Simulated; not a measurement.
Records of electronic-structure calculations.

### Stack of 1T-NbTe2 under Sb2Se3 quintuple layer, upper layer turned by 180° in a perpendicular field

The cell holds 8 atoms: 2 Te, 1 Nb, 3 Se and 2 Sb. Its edges and angles: a = 3.851 Å, b = 3.851 Å, c = 31.569 Å, α = 90.0°, β = 90.0°, γ = 120.0°. Regions: layer 1: 1T-NbTe2, 3 atoms (2 Te and 1 Nb); layer 2: Sb2Se3 quintuple layer, 5 atoms (3 Se and 2 Sb). Vacuum lies along c.

```yaml
method: plane-wave DFT, PBE-D3(BJ), built-in PAW (and 1 further level or step)
program: unnamed code
settings_of_one_run: cutoff 420 eV, 12×12×1 k-mesh, smearing width 0.05 eV, 2 layers, PAW set soft 2
cost: 8 runs, 11 min in all on 4 threads of Intel Xeon Platinum 8488C (Sapphire Rapids), shared host (the runs of this entry)
notes: The program’s warnings: xc potential rough in thin density. There is no gap over 0.03 eV, with or without the field. The first relaxation ran with spin and lost its moment, and the later runs have none; other magnetic states were not tried. Spin-orbit coupling is left out, which matters for the bands of elements this heavy.
gap_without_field: none
work_function_upper_face: 4.69 eV
step_between_the_vacuum_levels: -0.0209 eV
equivalent_conductor_thickness_atoms_held: 15.6 Å
```

The induced dipole equals that of a perfect conductor 15.63 Å thick, while the outer atoms lie 13.57 Å apart. The two faces differ: the vacuum level above lies 0.02 eV lower than the one below.

[Logs are printed without paths, hosts, clocks, repeated set-up lines and the standing remarks that a program may print on its own settings, such as how far it seeks lower states.]

[Hosts, paths, dates, database ids (printed as entryN), source tags and the programs' standing remarks are cut or masked in the printed files.]

[Maps of the electrostatic potential energy from the program leave out the sawtooth potential of an applied field or a dipole correction, so their vacuum need not be flat; planar profiles and work functions include it.]
